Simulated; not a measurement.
# Calculated records

```
! title: Ag-Pd stack of (111) layers: electron–phonon coupling and resistivity
! method: DFT PBEsol, scalar-relativistic, plane waves, PAW
! program: unnamed code
! settings of one run: cutoff 420 eV, 9×9×1 k-mesh, Methfessel-Paxton occupations, smearing width 0.2 eV, 18×18×1 scattering mesh, 3×3×1 q-mesh
! cost: 7 runs, 8.4 min in all on 4 threads of Arm Neoverse V2, shared host (the runs of this entry)
! notes: In doubt: the program doubts the meshes or the phonons of the coupling sums (in some of the runs), which bears on λ, Tc and transport values. Values taken over the cell’s volume include its vacuum. The program’s warnings: eigensolver not converged and vibrations at or below zero. The structure is a hand-built model. A finer rung stopped at an imaginary mode of its scattering step, so the stability of the lattice, and with it these numbers, is not settled. By the run’s own test, which takes the component that moves most, the resistivity at 300 K moves by 5 % between its two finest scattering meshes, so it is not converged. [rest of the remark cut]
! run: PBEsol, q 3×3×1, k 9×9×1, scattering 18×18×1
! coupling constant λ: 0.202
! log mean phonon energy ħω_log: 11.8 meV
! states at the Fermi level: 0.556 states/eV/spin/cell
! sheet resistance at 300 K: 67.5 Ω per square
! change between its two finest scattering meshes: λ 13 %, resistivity at 300 K 5 %
! time of that run: 1.9 min
CELL_PARAMETERS angstrom
2.72182 0.00000 0.00000
-1.36091 2.35717 0.00000
0.00000 0.00000 28.29178
ATOMIC_POSITIONS crystal
Ag 0.00000 0.00000 0.19351
Pd 0.33333 0.66667 0.27468
```

[Logs are printed without paths, hosts, clocks, repeated set-up lines and the standing remarks that a program may print on its own settings, such as how far it seeks lower states.]

[Hosts, paths, dates, database ids (printed as entryN), source tags and the programs' standing remarks are cut or masked in the printed files.]
